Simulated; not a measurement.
## Hf(0001): dipole of the cell against applied field, fitted and tested on a withheld row

System: Hf(0001), 9 Hf in the cell. Cell as run: a = 3.200, b = 3.200, c = 38.250 Å, angles 90.0, 90.0, 60.0°, 9 atoms. From the study “How Hf(0001) screens a field”.

Method: plane-wave DFT, PBE, built-in PAW; screening of a field by a metal slab. The program's warnings: vacuum below Fermi and xc potential rough in thin density. The atoms are held at bulk positions with the tabulated experimental lattice constant.

Results; the value marked ? is withheld:

| applied field (V/Å) | dipole of the cell (e·Å) |
| --- | --- |
| -0.2 | -0.2455 |
| -0.1 | ? |
| -0.05 | -0.0614 |
| 0 | 0.0000 |
| 0.05 | 0.0614 |
| 0.1 | 0.1228 |
| 0.2 | 0.2455 |
| 0.4 | 0.4913 |

**Question.** Choose a law, fit it, and give the withheld dipole of the cell (applied field = -0.1 V/Å).

**Law.** In a weak field the induced dipole is proportional to the field, so the points should lie on a straight line whose intercept is the permanent dipole. In symbols, p = c0 + c1 F, with dipole of the cell in e·Å.

**Fit.** Least squares on 7 rows: the means are 0.0714286 for F and 0.0877286 for the value; the sums about the means are Sxx = 0.219286 and Sxy = 0.269276. So c1 = Sxy/Sxx = 1.22797 and c0 = 0.0877286 − c1 × 0.0714286 = 1.6612e-5.

| applied field (V/Å) | computed | fit | computed − fit |
| --- | --- | --- | --- |
| -0.2 | -0.2455 | -0.24558 | 0.00008 |
| -0.05 | -0.0614 | -0.06138 | -0.00002 |
| 0 | 0.0000 | 0.00002 | -0.00002 |
| 0.05 | 0.0614 | 0.06142 | -0.00002 |
| 0.1 | 0.1228 | 0.12281 | -0.00001 |
| 0.2 | 0.2455 | 0.24561 | -0.00011 |
| 0.4 | 0.4913 | 0.49120 | 0.00010 |

The slope, 1.23 e Å²/V, is the response of the cell; times 14.40 eV Å it is a polarisability volume α of 17.7 Å³. Over the cell's area of 8.868 Å², 4πα/A = 25.1 Å, which in a slab model is d (1 − 1/ε).

**Prediction.** At applied field = -0.1 V/Å the law predicts -0.12278 e·Å. The computed value is -0.1228 e·Å, within one unit of its last digit of the prediction. The row lies between fitted rows, so this is an interpolation. The miss is of the size of the rounding of the printed values.

Measured cost of this study's runs, whether or not they are used above (SCF, PBE, Hf, 9 atoms, k-mesh 18×18×1, cutoff 420 eV): 8 runs, 54 to 68 s each, on 4 threads of Intel Xeon Platinum 8488C (Sapphire Rapids), shared host.

[Hosts, paths, dates, database ids (printed as entryN), source tags and the programs' standing remarks are cut or masked in the printed files.]

[Maps of the electrostatic potential energy from the program leave out the sawtooth potential of an applied field or a dipole correction, so their vacuum need not be flat; planar profiles and work functions include it.]
